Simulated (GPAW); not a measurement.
Computed results, one entry a study.

```xyz
3
Lattice="3.447 0.000 0.000 -1.723 2.985 0.000 0.000 0.000 16.422" Properties=species:S:1:pos:R:3 subject="1T-NiSSe monolayer in an electric field" method="GPAW, PAW setups; slab in vacuum (and 2 further levels or steps)" program="GPAW 26.7.0" settings_of_one_run="mode pw, cutoff 400 eV, PBE, k mesh (9, 9), fermi-dirac smearing, smearing width 0.05 eV, nbands 160, dipole on, probe 4.8 Å, vac 7 Å" cost="9 runs, 10 min in all on 1 thread of Arm Neoverse V2, shared host (the runs of this entry)" notes="This run has no spin polarisation, although Ni can carry a moment. The relaxation of atoms and cell ran in a fully periodic cell without the dipole layer, so the atoms of this polar layer felt a small spurious field. The runs had no spin polarisation, so a magnetic state, which thin layers of d-metal atoms can have, wasn’t tested. The layer’s cell and atoms come from the relaxation; spin-orbit coupling and temperature are left out." work_function_upper_and_lower_face="5.623 and 4.891 eV" dipole_along_the_normal="-0.0416 e Å" induced_dipole_per_field="0.267 e Å per V/Å" out_of_plane_polarisability_per_area_alpha_eps_0_a="4.70 Å"
Se    1.723    0.995    7.000
Ni    0.000    0.000    8.290
S     0.000    1.990    9.422
```

[Logs are printed without paths, hosts, clocks, repeated set-up lines and the standing remarks that a program may print on its own settings, such as how far it seeks lower states.]

[Hosts, paths, dates, database ids (printed as entryN), source tags and the programs' standing remarks are cut or masked in the printed files.]
